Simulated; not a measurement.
# MnI2 monolayer: the Hubbard U worked by hand

Given the printed responses of MnI2 monolayer, obtain U by hand and check it against the program.

Program: an electronic-structure code. Level of theory: PBE, U by linear response; plane waves, U on orthogonalised atomic orbitals unless named otherwise, collinear spin, no spin–orbit coupling. Results are calculated unless marked as measured.

## 1. The starting structure

The cell holds 3 atoms: 1 Mn and 2 I. Cell: a = 4.160 Å, b = 4.160 Å, c = 18.410 Å, α = 90.0°, β = 90.0°, γ = 120.0°. It derives from MnI2. one layer cut from the bulk crystal, unrelaxed, 15 A of vacuum. Vacuum lies along c.

Structure file:

```cif
data_structure
_symmetry_space_group_name_H-M 'P 1'
_symmetry_Int_Tables_number 1
_cell_length_a 4.1600
_cell_length_b 4.1600
_cell_length_c 18.4100
_cell_angle_alpha 90.000
_cell_angle_beta 90.000
_cell_angle_gamma 120.000
_cell_volume 275.91
loop_
_atom_site_label
_atom_site_type_symbol
_atom_site_fract_x
_atom_site_fract_y
_atom_site_fract_z
_atom_site_occupancy
Mn1 Mn 0.00000 0.00000 0.50000 1
I2 I 0.66667 0.33333 0.59261 1
I3 I 0.33333 0.66667 0.40739 1
```

## 2. The response run

File input.yaml:

```yaml
crystal:
  lattice:
    - [4.160000185, 0.0, 0.0]
    - [-2.080000092, 3.60266584, 0.0]
    - [0.0, 0.0, 18.41]
  atoms:
    - { symbol: Mn, position: [0.0, 0.0, 0.5], spin: 5.1 }
    - { symbol: I, position: [0.666666667, 0.333333333, 0.592613] }
    - { symbol: I, position: [0.333333333, 0.666666667, 0.407387] }
magnetization:
  spin_polarized: true
kpoints:
  mp_grid: { grid: [6, 6, 1] }
hamiltonian:
  xc: pbe
  hubbard:
    sites: [{ species: Mn, l: d, u_eff: linear-response }]
    projectors: ortho-atomic
    lr: { qmesh: [2, 2, 1] }
scf:
  occupations: { method: fermi_dirac, width: 0.05 }
output:
  eigenvalues: true
```

Run with:

```
$ dft run input.yaml --threads 4 --pin off --max-ram 8192MiB --backend cpu --events-out ev --progress --plain --runs-dir out
```

Numbers of over 12 decimals in the logs are rounded to 6 here.

The program printed:

```text
Engine: dft, aarch64-unknown-linux-gnu
Pseudopotentials: kind: paw
Pseudopotential: Mn, paw, valence charge 15, recommended cutoff 420 eV (normal), Mn.paw
Pseudopotential: I, paw, valence charge 17, recommended cutoff 420 eV (normal), I.paw
Functional definition: PBE
  parameter kappa = 0.804
  parameter beta = 0.066725
  exchange = pbe_x(kappa = kappa, mu = beta*pi^2/3)
[...]
k-point 1 ↑: bands = [... 21 lower, -4.6897, -2.8643, -2.5411, -2.2499, -2.2076, -1.5116, 2.4936, 3.5411, ... 4 higher]
  k-point 2 ↑: bands = [... 21 lower, -4.8983, -4.1029, -3.2102, -2.8041, -2.1063, -1.6376, 1.9188, 3.5816, ... 4 higher]
  k-point 6 ↓: bands = [... 21 lower, -2.8928, 1.7579, 1.8791, 1.8791, 1.9932, 1.9932, 3.3283, 4.9483, ... 4 higher]
Occupation matrices written to <dir>
[key lines of the parts left out:]
SCF converged after 19 iterations
Magnetization: 5.0000 μB (27.0000 up, 22.0000 down)
Free energy (F): -18925.384632 eV
Fermi energy:    -0.120867 eV
```

It took 29 s on 4 threads of Arm Neoverse V1, shared host; peak memory 0.94 GiB; 1.8 min of CPU time.

The cell holds one Mn shell, so at each wavevector the bare response χ₀ and the screened one χ are single numbers (electrons per eV of shift):

| q (fractions) | weight | χ₀ | χ |
| --- | --- | --- | --- |
| 0 0 0 | 0.25 | -0.1679 | -0.1078 |
| 0 -0.5 0 | 0.75 | -0.1746 | -0.1073 |

## 3. U from the wavevectors

In the supercell that the mesh stands for, the matrices χ₀ and χ are diagonal in q. The on-site element of χ₀⁻¹ − χ⁻¹ is then the weighted mean of 1/χ₀(q) − 1/χ(q):

| q | 1/χ₀ | 1/χ | difference (eV) | × weight |
| --- | --- | --- | --- | --- |
| 0 0 0 | -5.956 | -9.276 | 3.321 | 0.830 |
| 0 -0.5 0 | -5.727 | -9.320 | 3.592 | 2.694 |

The sum is U = 3.52 eV.

## 4. A self-consistent U

input.yaml, the sections that differ from step 2:

```yaml
kpoints:
  mp_grid: { grid: [5, 5, 1] }
hamiltonian:
  xc: pbe
  hubbard:
    sites: [{ species: Mn, l: d, u_eff: self-consistent }]
    projectors: ortho-atomic
    lr: { max_cycles: 12 }
# crystal, magnetization, scf, output: as in step 2
```

The program printed:

```text
[...]
LR-U cycle 1: input U_eff = [0.000] eV
Crystal: 3 atoms, lattice volume = 275.912 Å³
Basis set: ecut = 420 eV, 5311 PW (Γ)
Bands: 33, of which v1, the nominal top of the filled ones, is band 25 counted from 1 (24 counted from 0)
Symmetry: 12 space group operations
[...]
k-points: 5 of 25
[...]
Starting moments: Σ|m| = 5.1 μB on 1 of 3 sites
[...]
k-point 1 ↑: bands = [... 21 lower, -4.6638, -3.1002, -2.6140, -2.3513, -2.2746, -1.5112, 2.5347, 3.5236, ... 4 higher]
  k-point 2 ↑: bands = [... 21 lower, -4.8628, -4.4619, -3.3032, -2.9608, -1.9867, -1.6432, 1.6608, 3.5237, ... 4 higher]
  k-point 4 ↓: bands = [... 21 lower, -2.8295, 1.4528, 1.6520, 1.7170, 1.9088, 1.9860, 3.1714, 4.6791, ... 4 higher]
Occupation matrices written to <dir>
[key lines of the parts left out:]
SCF converged after 12 iterations
Magnetization: 5.0000 μB (27.0000 up, 22.0000 down)
Free energy (F): -18925.446560 eV
Fermi energy:    -0.180576 eV
```

Elapsed: 20 s, on 4 threads; peak memory 0.61 GiB; 75 s of CPU time.

This run (PBE, one cell, self-consistent) fed each U back as the input of the next response:

| cycle | U in (eV) | U out (eV) |
| --- | --- | --- |
| 1 | 0 | 3.328 |
| 2 | 3.328 | 3.01 |
| 3 | 3.01 | 3.045 |
| last | ? | ? |

Take U out as linear in U in through cycles 2 and 3: the slope is (3.045 − 3.01) / (3.01 − 3.328) = -0.110, and the fixed point U = (3.01 − (-0.110) × 3.328) / (1 − (-0.110)) = 3.04 eV.

## 5. Results

```yaml
u_by_hand: 3.52 eV
the_program_s_plain_matrix_element: 3.53 eV
the_u_that_it_reports: 3.53 eV
fixed_point_from_cycles_2_and_3: 3.04 eV
u_after_4_cycles: 3.04 eV
```

**Reading.** The hand sum gives 3.52 eV against the program's plain element of 3.53 eV. The point q = 0 alone, where all images are shifted together, would give 3.32 eV. Inverting the averaged responses instead, 1/⟨χ₀⟩ − 1/⟨χ⟩ = 3.53 eV, leaves out how a shift on one site moves its neighbours. The line through two cycles predicts 3.04 eV; the run ended at 3.04 eV after 4 cycles. A slope between −1 and 0 makes the cycles close in from both sides. That run uses one cell, so its U is not converged with the distance between images. U belongs to the state on which the response was measured and to the projectors (ortho-atomic); the state printed in the log is the closing SCF at the computed U.

1 further run of the session is left out of this account and of its counts and ranges: runs hit by known faults of a program or its files, repeats, responses too ill-conditioned to give a U, cells squeezed past sense, harmless faults, or fits whose shells could not be counted again from the structure.

[Logs and program files are shortened in this print: banners, set-up blocks, solver, clock and traceback lines can be left out without a mark of their own.]

[Logs are printed without paths, hosts, clocks, repeated set-up lines and the standing remarks that a program may print on its own settings, such as how far it seeks lower states.]

[Hosts, paths, dates, database ids (printed as entryN), source tags and the programs' standing remarks are cut or masked in the printed files.]

[Where a cell is said to come from a database of computed structures, the database is the Materials Project.]
